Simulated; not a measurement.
# Electron–phonon scattering in Pd-Au-Pd stack of (111) layers, part 3 of 4

How good a conductor is Pd-Au-Pd stack of (111) layers when only phonons scatter, and how much computing does the answer need?

DFT PBE, scalar-relativistic, plane waves, PAW.

So far. Step 4 (Phonons: q 2×2×1, k 6×6×1): Among the solved wavevectors the lowest mode, translations apart, is 25.6 cm⁻¹, so these are real on this k mesh.

## (5) Coupling and resistivity: q 3×3×1, k 9×9×1, scattering 18×18×1

Phonons, couplings and the Boltzmann equation in one run.

File input.yaml:

```yaml
crystal:
  lattice:
    - [2.7758278474, 0.0, 0.0]
    - [-1.3879139237, 2.4039374324, 0.0]
    - [0.0, 0.0, 33.22235726]
  atoms:
    - { symbol: Pd, position: [0.0, 0.0, 0.1642000095] }
    - { symbol: Au, position: [0.3333333333, 0.6666666667, 0.2364549252] }
    - { symbol: Pd, position: [0.6666666667, 0.3333333333, 0.3087098409] }
  periodic: [true, true, false]
kpoints:
  mp_grid: { grid: [9, 9, 1] }
hamiltonian:
  xc: pbe
scf:
  occupations: { method: methfessel_paxton, width: 0.2 }
output:
  eigenvalues: true
phonons:
  method: dfpt
  qmesh: [3, 3, 1]
  temperatures: { t_max: 1000, t_step: 50 }
  qpath:
    path:
      - [0.0, 0.0, 0.0]
      - [0.5, 0.0, 0.0]
      - [0.33333333, 0.33333333, 0.0]
      - [0.0, 0.0, 0.0]
    npoints: 10
  electrical_resistivity:
    mesh: [18, 18, 1]
    temperatures: [20.0, 50.0, 77.0, 100.0, 150.0, 200.0, 300.0, 400.0, 600.0, 800.0]
```

On the command line:

```sh
dft run input.yaml --threads 4 --pin off --max-ram 16384MiB --backend cpu --events-out ev --progress --plain --runs-dir out
```

Numbers of over 12 decimals in the logs are rounded to 6 here.

Log:

```text
[...]
Crystal: 3 atoms, lattice volume = 221.690 Å³
Basis set: ecut = 420 eV, 4371 PW (Γ), exchange–correlation on 40×40×450 points (8 copies of the dense FFT grid, shifted against one another)
Bands: 33, of which v1, the nominal top of the filled ones, is band 28 counted from 1 (27 counted from 0)
Symmetry: 12 space group operations
k-points: 12 of 81 (irreducible under 6 space group operations, time reversal used)
[...]
SCF iter   1: F=—  HF=-27094.008845 eV  |F-HF|=—  |Δ(HF+E_count)|=         —  Δρ=4.53e-3  dr2=2.94e-2  ethr=1.77e-3  ⟨swp⟩=14.0  Hψ=3042  notcnv=0
[...]
SCF iter  11: F=-27094.005637 eV  HF=-27094.005637 eV  |F-HF|=2.69e-10  |Δ(HF+E_count)|=  4.00e-10  S|Δr|=    0.00e0  Δρ=4.81e-8  dr2=3.15e-12  ethr=1.00e-12  ⟨swp⟩=20.6  Hψ=3384  notcnv=0
SCF 1 converged in 11 iterations: F = -27094.005637 eV  dr2 = 3.15e-12
[...]
k-points: 12 of 81
SCF iter   1: F=—  HF=-27094.008845 eV  |F-HF|=—  |Δ(HF+E_count)|=         —  Δρ=4.53e-3  dr2=2.94e-2  ethr=1.77e-3  ⟨swp⟩=14.0  Hψ=3042  notcnv=0
[...]
SCF iter  11: F=-27094.005637 eV  HF=-27094.005637 eV  |F-HF|=1.89e-10  |Δ(HF+E_count)|=  4.07e-10  S|Δr|=    0.00e0  Δρ=4.83e-8  dr2=3.16e-12  ethr=1.00e-12  ⟨swp⟩=3.8  Hψ=1148  notcnv=0
SCF 2 converged in 11 iterations: F = -27094.005637 eV  dr2 = 3.16e-12
[...]
SCF converged after 11 iterations
[...]
Free energy (F): -27094.005637 eV
[...]
Internal energy: -27094.030514 eV  (E = F + TS)
E sigma→0 (E₀):  -27094.011856 eV
Entropy (-TS):   0.024877 eV (8.292 meV/atom)
Fermi energy:    -5.383544 eV
[...]
--- Band table (eV; the first three rows and the last of 12) ---
  k-point 0: bands = [... 24 lower, -7.0192, -5.6600, -5.6600, -5.4851, -5.4851, -5.4715, -4.1369, -0.2405, ... 1 higher]
  k-point 1: bands = [... 24 lower, -6.8027, -6.2500, -6.0850, -5.7012, -5.5145, -4.7451, -3.1148, 0.0447, ... 1 higher]
  k-point 2: bands = [... 24 lower, -6.4376, -6.3556, -5.9446, -5.8202, -5.5775, -3.8414, -1.3711, 0.8891, ... 1 higher]
  k-point 11: bands = [... 24 lower, -6.1847, -5.7652, -5.7652, -0.7581, 0.8151, 0.8151, 1.8399, 3.0328, ... 1 higher]
[...]
ASR residual: 6.970e-5 → 0.000e0 eV/Å²; symmetrization residual: 4.773e-7 eV/Å²
[...]
ASR residual per site (eV/Å²): 6.97e-5 2.33e-5 6.95e-5
  Γ frequencies (cm⁻¹): 0.00 0.00 0.00 29.62 29.62 46.19 46.19 103.34 147.32
--- Phonons (arbitrary-q DFPT): 3 irreducible q on the 3×3×1 mesh ---
[...]
q = [0.3333, 0.3333, 0.0000] (star 2, 6 solved perturbations in 192 linear systems a pass and spin channel, the states on 45 of 81 k-point pairs; hermiticity 4.36e-8, symmetrization 4.30e-9, taken by the last average 6.34e-9): 66.06 97.00 97.00 141.31 141.31 147.15 147.46 159.10 159.10
[...]
interpolated dispersion: 31 rows × 9 modes
[...]
zero-point energy: 0.061931 eV/cell   skipped modes (ω ≤ 0): 3   left out of the sums: 4.57e-4 of the cell's modes: C_V's classical limit lies that fraction below 3 k_B per atom; for a crystal, a wire or a layer, F and S can be off by more, and a phonons.interpolated_qmesh denser along its periods is the remedy for the sampling
--- Electrical resistivity: potentials and phonons of a 3×3×1 supercell ---
  scattering by harmonic phonons alone, with no dipole-dipole term; scattering by other electrons, impurities, surfaces and spin disorder is left out, and so is spin–orbit coupling
  the resistivity is that of a variational response, whose dependence on the energy is improved iteratively
  tensors lie in the sheet's plane, the Hall coefficient along its normal; that, the resistivity and the plasma energy are of the whole cell, vacuum included; the cell is 33.222 Å high
  at the Fermi level of each mesh (of a tensor half of its trace):
           mesh   spin    states/(eV spin)  plasma energy (eV)         λ      λ_tr    ħω_log (meV)
        18×18×1                     0.9532              3.2591    0.2154    0.2093          12.852
          9×9×1                     0.8837              3.1919    0.1895    0.1963          13.290
  resistivity on the deck's mesh, µΩ·cm:
     T (K)       trace/2  mesh converged            xx            yy            zz    lowest order   relaxation time
     20.00     6.9466e-2              no     6.9466e-2     6.9466e-2      0.0000e0       1.1122e-1         1.0454e-1
     50.00      1.4325e0              no      1.4325e0      1.4325e0      0.0000e0        1.7970e0          1.6233e0
     77.00      3.6676e0              no      3.6676e0      3.6676e0      0.0000e0        4.1910e0          4.0831e0
    100.00      5.6579e0              no      5.6579e0      5.6579e0      0.0000e0        6.2862e0          6.2809e0
    150.00      9.8022e0              no      9.8022e0      9.8022e0      0.0000e0        1.0712e1          1.0862e1
    200.00      1.3772e1              no      1.3772e1      1.3772e1      0.0000e0        1.5018e1          1.5250e1
    300.00      2.1573e1              no      2.1573e1      2.1573e1      0.0000e0        2.3598e1          2.3867e1
    400.00      2.9375e1              no      2.9375e1      2.9375e1      0.0000e0        3.2429e1          3.2497e1
    600.00      4.4908e1              no      4.4908e1      4.4908e1      0.0000e0        5.1293e1          4.9779e1
    800.00      5.9724e1              no      5.9724e1      5.9724e1      0.0000e0        7.1353e1          6.6505e1
  sheet resistance at 20 K: 0.2091 Ω
  mean free path at 20 K (of a tensor half of its trace): 4952 nm by what each carries, 4003 by the Fermi surface alone
  sheet resistance at 50 K: 4.312 Ω
[...]
sheet resistance at 77 K: 11.04 Ω
[...]
Hall coefficient in a weak field at 77 K (along the normal): (none: it, or that of a finer mesh, parts from a neighbouring mesh's by over half of the finer one's) (as a tensor it moves by 88.7 % between the two finest meshes); by each state's relaxation time: -1.747e-10 m³/C; by a constant relaxation time: 4.358e-10 m³/C
  sheet resistance at 100 K: 17.03 Ω
[...]
sheet resistance at 150 K: 29.50 Ω
[...]
sheet resistance at 200 K: 41.46 Ω
[...]
sheet resistance at 300 K: 64.93 Ω
[...]
sheet resistance at 400 K: 88.42 Ω
[...]
sheet resistance at 600 K: 135.2 Ω
[...]
sheet resistance at 800 K: 179.8 Ω
[...]
the resistivity times a path that all electrons share, by the Fermi surface of the deck's mesh alone (half of the trace): 2.781e-15 Ω·m²
  not converged in the mesh (λ; λ_tr; the resistivity at 20 K by 2.39 %; the resistivity at 50 K by 5.30 %; the resistivity at 77 K by 4.43 %; the resistivity at 100 K by 3.87 %; the resistivity at 150 K by 3.54 %; the resistivity at 200 K by 3.72 %; the resistivity at 300 K by 4.62 %; the resistivity at 400 K by 5.78 %; the resistivity at 600 K by 8.14 %; the resistivity at 800 K by 9.84 %): between neighbouring mes [...]
  vibrations of 9 cells: unjudged by the run; compare a larger repeat
  the changes of the potential over all sites missed a rigid shift's by 0.28 % (the site terms' by 0.02 %)
  at the force constants' own smearing the fine mesh and the k-points of their solves give squared frequencies that differ by 13.2 % of the larger at the most, at (0, 0.3333, 0)
```

Wall time 4.6 min (4 threads of Arm Neoverse V1, shared host); peak memory 3.3 GiB; 17 min of CPU time.

Numbers from this step:

- zero point energy: 0.06193 eV/cell
- share of imaginary modes in the plain interpolation between solved wavevectors: 0
- highest frequency, solved or plainly interpolated: 187.4 cm⁻¹
- cell height: 33.22 Å
- sheet resistance 300K: 64.93 Ω/square, mean in the plane
- resistivity at 300 K: 21.57 μΩ cm, mean of the axes, of the whole cell with its vacuum
- coupling constant λ: 0.2154
- density of states at the Fermi level: 0.9532 states/eV a spin and cell
- log mean phonon energy ħω_log: 12.85 meV
- transport coupling constant λ_tr: 0.2093, 0.2093, 0 (xx, yy, zz)
- Drude plasma energy: 3.259, 3.259, 0 eV (xx, yy, zz), of the whole cell with its vacuum
- second-moment phonon energy ħω₂: 14.59 meV, from the broadened α²F curve

The Eliashberg function α²F by phonon energy; read off at these points:

```tsv
phonon energy (meV)	α²F	α²F tr
0.09	0	0
0.64	3.0e-4	2.0e-4
1.36	0.0012	4.0e-4
1.91	0.0017	9.0e-4
2.63	0.0023	0.0015
3.18	0.0027	0.0019
3.90	0.0044	0.0033
4.45	0.0065	0.0042
5.00	0.0072	0.0049
5.72	0.0087	0.0071
6.27	0.0121	0.0103
6.99	0.0197	0.0198
7.54	0.0301	0.0348
8.27	0.0168	0.0144
8.81	0.0166	0.0142
9.36	0.0217	0.0207
10.08	0.0296	0.0312
10.63	0.0403	0.0403
11.35	0.0546	0.0547
11.90	0.0846	0.093
12.62	0.0964	0.120
12.81	0.176	0.229
13.17	0.0877	0.0968
13.53	0.187	0.149
13.90	0.186	0.151
14.26	0.287	0.183
14.44	0.253	0.181
14.80	0.281	0.223
14.98	0.272	0.225
15.71	0.197	0.169
16.26	0.105	0.106
16.98	0.0282	0.0291
17.53	0.0448	0.057
18.25	0.0514	0.057
18.80	0.063	0.0796
19.34	0.142	0.182
20.07	0.143	0.184
20.25	0.182	0.239
20.62	0.112	0.125
21.34	0.137	0.112
21.89	0.008	0.0108
22.61	0.0069	0.0069
23.16	0.0046	0.003
```

Some states were left unconverged by the eigensolver. By its own test the run is not converged in the mesh. λ = 0.215 and 64.9 Ω per square at 300 K. By the run's own test λ moves by 12 % between its two finest scattering meshes.

## (6) Electron–phonon run: q 3×3×1, k 12×12×1, scattering 18×18×1

The next rung changes the k mesh of the density and its response.

input.yaml, as its differences from that of step 5:

```diff
@@ -11,3 +11,3 @@
 kpoints:
-  mp_grid: { grid: [9, 9, 1] }
+  mp_grid: { grid: [12, 12, 1] }
 hamiltonian:
```

The mesh is denser.

Log:

```text
[...]
Crystal: 3 atoms, lattice volume = 221.690 Å³
Basis set: ecut = 420 eV, 4371 PW (Γ), exchange–correlation on 40×40×450 points (8 copies of the dense FFT grid, shifted against one another)
Bands: 33, of which v1, the nominal top of the filled ones, is band 28 counted from 1 (27 counted from 0)
Symmetry: 12 space group operations
[...]
sheet resistance at 100 K: 17.73 Ω
[...]
sheet resistance at 150 K: 30.72 Ω
[...]
sheet resistance at 200 K: 43.16 Ω
[...]
sheet resistance at 300 K: 67.62 Ω
[...]
sheet resistance at 400 K: 92.10 Ω
[...]
sheet resistance at 600 K: 140.7 Ω
[...]
sheet resistance at 800 K: 186.6 Ω
[...]
vibrations of 9 cells: unjudged by the run; compare a larger repeat
[...]
[key lines of the parts left out:]
SCF converged after 11 iterations
Free energy (F): -27094.005243 eV
Fermi energy:    -5.324605 eV
```

Wall time 6.2 min (4 threads); peak memory 2.7 GiB; 24 min of CPU time.

This step gave:

| Item | Value |
| --- | --- |
| zero point energy | 0.06362 eV/cell |
| highest frequency, solved or plainly interpolated | 189.1 cm⁻¹ |
| sheet resistance 300K | 67.62 Ω/square, mean in the plane |
| resistivity at 300 K | 22.47 μΩ cm, mean of the axes, of the whole cell with its vacuum |
| coupling constant λ | 0.2203 |
| density of states at the Fermi level | 0.9635 states/eV a spin and cell |
| log mean phonon energy ħω_log | 12.69 meV |
| transport coupling constant λ_tr | 0.2146, 0.2146, 0 (xx, yy, zz) |
| Drude plasma energy | 3.245, 3.245, 0 eV (xx, yy, zz), of the whole cell with its vacuum |
| second-moment phonon energy ħω₂ | 14.57 meV, from the broadened α²F curve |

The Eliashberg function α²F has structure finer than the step of the table below, so its rows give means over 0.5 meV, whole bins alone (the curve runs from 0.091 to 23.1 meV). Peaks (meV: height): α²F 8.08: 0.0844, 12.80: 0.152, 14.43: 0.308, 20.24: 0.178; α²F tr 8.08: 0.102, 12.61: 0.182, 14.79: 0.223, 19.51: 0.218, 20.24: 0.240.

The Eliashberg function α²F by phonon energy; means over each step:

```tsv
phonon energy (meV)	α²F	α²F tr
0.5	2.8e-4	9.4e-5
1.0	0.00106	3.4e-4
1.5	0.00165	7.9e-4
2.0	0.00220	0.00129
2.5	0.00267	0.00173
3.0	0.00308	0.00232
3.5	0.00362	0.00314
4.0	0.00515	0.00403
4.5	0.00694	0.00471
5.0	0.00767	0.00559
5.5	0.00872	0.00699
6.0	0.0114	0.00953
6.5	0.0155	0.0141
7.0	0.0213	0.0216
7.5	0.0313	0.0356
8.0	0.0645	0.0777
8.5	0.0260	0.0268
9.0	0.0195	0.0166
9.5	0.0246	0.0233
10.0	0.0305	0.0310
10.5	0.0387	0.0392
11.0	0.0535	0.0501
11.5	0.0628	0.0632
12.0	0.0915	0.103
12.5	0.111	0.139
13.0	0.108	0.119
13.5	0.136	0.129
14.0	0.172	0.149
14.5	0.267	0.191
15.0	0.260	0.209
15.5	0.234	0.187
16.0	0.180	0.163
16.5	0.0976	0.101
17.0	0.0412	0.0449
17.5	0.0377	0.0455
18.0	0.0453	0.0496
18.5	0.0552	0.0660
19.0	0.0866	0.111
19.5	0.144	0.188
20.0	0.147	0.194
20.5	0.132	0.163
21.0	0.110	0.112
21.5	0.106	0.0904
22.0	0.0287	0.0267
22.5	0.00812	0.00853
```

Some states were left unconverged by the eigensolver. By its own test the run is not converged in the mesh. λ = 0.220 and 67.6 Ω per square at 300 K, against 0.215 and 64.9 in the run with q 3×3×1, k 9×9×1, scattering 18×18×1 (+2.3 % and +4.1 %). The run's own test puts 6 % between its two finest meshes on the component of the resistivity at 300 K that moves most, more than that change; on the next coarser mesh the mean ρ changes by +2.1 % between the two runs, against +4.2 % on the finest. By the run's own test λ moves by 14 % between its two finest scattering meshes.

## (7) Resistivity: mass of Au set to 177.27 u

In the harmonic theory a mass change moves the frequencies and leaves λ of an element unchanged.

input.yaml, as its differences from that of step 6:

```diff
@@ -11,3 +11,3 @@
 kpoints:
-  mp_grid: { grid: [12, 12, 1] }
+  mp_grid: { grid: [9, 9, 1] }
 hamiltonian:
@@ -32 +32,2 @@
     temperatures: [20.0, 50.0, 77.0, 100.0, 150.0, 200.0, 300.0, 400.0, 600.0, 800.0]
+  masses: [{ species: Au, mass: 177.27 }]
```

Log:

```text
[...]
Crystal: 3 atoms, lattice volume = 221.690 Å³
Basis set: ecut = 420 eV, 4371 PW (Γ), exchange–correlation on 40×40×450 points (8 copies of the dense FFT grid, shifted against one another)
Bands: 33, of which v1, the nominal top of the filled ones, is band 28 counted from 1 (27 counted from 0)
Symmetry: 12 space group operations
k-points: 12 of 81 (irreducible under 6 space group operations, time reversal used)
[...]
SCF iter   1: F=—  HF=-27094.008845 eV  |F-HF|=—  |Δ(HF+E_count)|=         —  Δρ=4.53e-3  dr2=2.94e-2  ethr=1.77e-3  ⟨swp⟩=14.0  Hψ=3042  notcnv=0
[...]
SCF iter  11: F=-27094.005637 eV  HF=-27094.005637 eV  |F-HF|=2.69e-10  |Δ(HF+E_count)|=  4.00e-10  S|Δr|=    0.00e0  Δρ=4.81e-8  dr2=3.15e-12  ethr=1.00e-12  ⟨swp⟩=20.6  Hψ=3384  notcnv=0
SCF 1 converged in 11 iterations: F = -27094.005637 eV  dr2 = 3.15e-12
[...]
k-points: 12 of 81
SCF iter   1: F=—  HF=-27094.008845 eV  |F-HF|=—  |Δ(HF+E_count)|=         —  Δρ=4.53e-3  dr2=2.94e-2  ethr=1.77e-3  ⟨swp⟩=14.0  Hψ=3042  notcnv=0
[...]
SCF iter  11: F=-27094.005637 eV  HF=-27094.005637 eV  |F-HF|=1.89e-10  |Δ(HF+E_count)|=  4.07e-10  S|Δr|=    0.00e0  Δρ=4.83e-8  dr2=3.16e-12  ethr=1.00e-12  ⟨swp⟩=3.8  Hψ=1148  notcnv=0
SCF 2 converged in 11 iterations: F = -27094.005637 eV  dr2 = 3.16e-12
[...]
SCF converged after 11 iterations
[...]
Free energy (F): -27094.005637 eV
[...]
Internal energy: -27094.030514 eV  (E = F + TS)
E sigma→0 (E₀):  -27094.011856 eV
Entropy (-TS):   0.024877 eV (8.292 meV/atom)
Fermi energy:    -5.383544 eV
[...]
--- Band table (eV; the first three rows and the last of 12) ---
  k-point 0: bands = [... 24 lower, -7.0192, -5.6600, -5.6600, -5.4851, -5.4851, -5.4715, -4.1369, -0.2405, ... 1 higher]
  k-point 1: bands = [... 24 lower, -6.8027, -6.2500, -6.0850, -5.7012, -5.5145, -4.7451, -3.1148, 0.0447, ... 1 higher]
  k-point 2: bands = [... 24 lower, -6.4376, -6.3556, -5.9446, -5.8202, -5.5775, -3.8414, -1.3711, 0.8891, ... 1 higher]
  k-point 11: bands = [... 24 lower, -6.1847, -5.7652, -5.7652, -0.7581, 0.8151, 0.8151, 1.8399, 3.0328, ... 1 higher]
[...]
ASR residual: 6.970e-5 → 0.000e0 eV/Å²; symmetrization residual: 4.773e-7 eV/Å²
[...]
ASR residual per site (eV/Å²): 6.97e-5 2.33e-5 6.95e-5
  Γ frequencies (cm⁻¹): 0.00 0.00 0.00 29.62 29.62 47.51 47.51 103.34 151.51
--- Phonons (arbitrary-q DFPT): 3 irreducible q on the 3×3×1 mesh ---
[...]
interpolated dispersion: 31 rows × 9 modes
[...]
--- Electrical resistivity: potentials and phonons of a 3×3×1 supercell ---
[...]
at the Fermi level of each mesh (of a tensor half of its trace):
[...]
18×18×1                     0.9532              3.2591    0.2154    0.2093          12.908
          9×9×1                     0.8837              3.1919    0.1895    0.1963          13.353
  resistivity on the deck's mesh, µΩ·cm:
[...]
20.00     6.5836e-2              no     6.5836e-2     6.5836e-2      0.0000e0       1.0709e-1         1.0099e-1
     50.00      1.4219e0              no      1.4219e0      1.4219e0      0.0000e0        1.7886e0          1.6142e0
     77.00      3.6571e0              no      3.6571e0      3.6571e0      0.0000e0        4.1827e0          4.0740e0
    100.00      5.6485e0              no      5.6485e0      5.6485e0      0.0000e0        6.2786e0          6.2726e0
    150.00      9.7952e0              no      9.7952e0      9.7952e0      0.0000e0        1.0706e1          1.0856e1
    200.00      1.3767e1              no      1.3767e1      1.3767e1      0.0000e0        1.5013e1          1.5245e1
    300.00      2.1569e1              no      2.1569e1      2.1569e1      0.0000e0        2.3594e1          2.3864e1
    400.00      2.9373e1              no      2.9373e1      2.9373e1      0.0000e0        3.2427e1          3.2495e1
    600.00      4.4907e1              no      4.4907e1      4.4907e1      0.0000e0        5.1291e1          4.9778e1
    800.00      5.9725e1              no      5.9725e1      5.9725e1      0.0000e0        7.1352e1          6.6507e1
  sheet resistance at 20 K: 0.1982 Ω
[...]
sheet resistance at 50 K: 4.280 Ω
[...]
sheet resistance at 77 K: 11.01 Ω
[...]
sheet resistance at 100 K: 17.00 Ω
[...]
sheet resistance at 150 K: 29.48 Ω
[...]
sheet resistance at 200 K: 41.44 Ω
[...]
sheet resistance at 300 K: 64.92 Ω
[...]
sheet resistance at 400 K: 88.41 Ω
[...]
sheet resistance at 600 K: 135.2 Ω
[...]
sheet resistance at 800 K: 179.8 Ω
[...]
vibrations of 9 cells: unjudged by the run; compare a larger repeat
[...]
```

Wall time 4.6 min (4 threads); peak memory 3.3 GiB; 17 min of CPU time.

Numbers from this step:

```yaml
zero_point_energy: 0.06298 eV/cell
highest_frequency_solved_or_plainly_interpolated: 196.4 cm⁻¹
sheet_resistance_300k: 64.92 Ω/square, mean in the plane
resistivity_at_300_k: 21.57 μΩ cm, mean of the axes, of the whole cell with its vacuum
coupling_constant_lambda: 0.2154
density_of_states_at_the_fermi_level: 0.9532 states/eV a spin and cell
log_mean_phonon_energy_omega_log: 12.91 meV
transport_coupling_constant_lambda_tr: 0.2093, 0.2093, 0 (xx, yy, zz)
drude_plasma_energy: 3.259, 3.259, 0 eV (xx, yy, zz), of the whole cell with its vacuum
second_moment_phonon_energy_omega: 14.62 meV, from the broadened α²F curve
```

The Eliashberg function α²F has structure finer than the step of the table below, so its rows give means over 1 meV, whole bins alone (the curve runs from 0.095 to 24.3 meV). Peaks (meV: height): α²F 8.5: 0.121, 13.0: 0.220, 14.4: 0.280, 15.1: 0.286, 19.5: 0.178; α²F tr 8.5: 0.159, 13.0: 0.243, 15.1: 0.236, 18.0: 0.0814, 19.5: 0.229, 20.3: 0.224.

Eliashberg function α²F against phonon energy; means over each step:

```tsv
phonon energy (meV)	α²F	α²F tr
1	7.5e-4	3.1e-4
2	0.00174	9.8e-4
3	0.00247	0.00173
4	0.00462	0.00327
5	0.00703	0.00471
6	0.00984	0.00794
7	0.0178	0.0173
8	0.0495	0.0586
9	0.0266	0.0280
10	0.0282	0.0290
11	0.0484	0.0476
12	0.0842	0.0888
13	0.134	0.147
14	0.188	0.151
15	0.258	0.202
16	0.157	0.143
17	0.0385	0.0420
18	0.0519	0.0629
19	0.0894	0.109
20	0.151	0.193
21	0.110	0.108
22	0.0334	0.0312
23	0.00460	0.00751
```

Of the whole cell with its vacuum, so only the sheet resistance is a property of the layer; the means are those of the plane. Resistivity, by row:

```tsv
T (K)	ρ_xx (μΩ cm)	ρ_yy	ρ_zz	ρ by Ziman's lowest order, mean	ρ by relaxation times, mean	within 2 % of the coarser mesh
20	0.06584	0.06584	-	0.1071	0.101	no
50	1.422	1.422	-	1.789	1.614	no
77	3.657	3.657	-	4.183	4.074	no
100	5.649	5.649	-	6.279	6.273	no
150	9.795	9.795	-	10.71	10.86	no
200	13.77	13.77	-	15.01	15.25	no
300	21.57	21.57	-	23.59	23.86	no
400	29.37	29.37	-	32.43	32.49	no
600	44.91	44.91	-	51.29	49.78	no
800	59.73	59.73	-	71.35	66.51	no
```

Some states were left unconverged by the eigensolver. By its own test the run is not converged in the mesh. λ = 0.215 and 64.9 Ω per square at 300 K, against 0.215 and 64.9 in the run with q 3×3×1, k 9×9×1, scattering 18×18×1 (+0.0 % and -0.0 %). By the run's own test λ moves by 12 % between its two finest scattering meshes.

(Part 3 of 4 ends here.)

[Logs are printed without paths, hosts, clocks, repeated set-up lines and the standing remarks that a program may print on its own settings, such as how far it seeks lower states.]

[Hosts, paths, dates, database ids (printed as entryN), source tags and the programs' standing remarks are cut or masked in the printed files.]
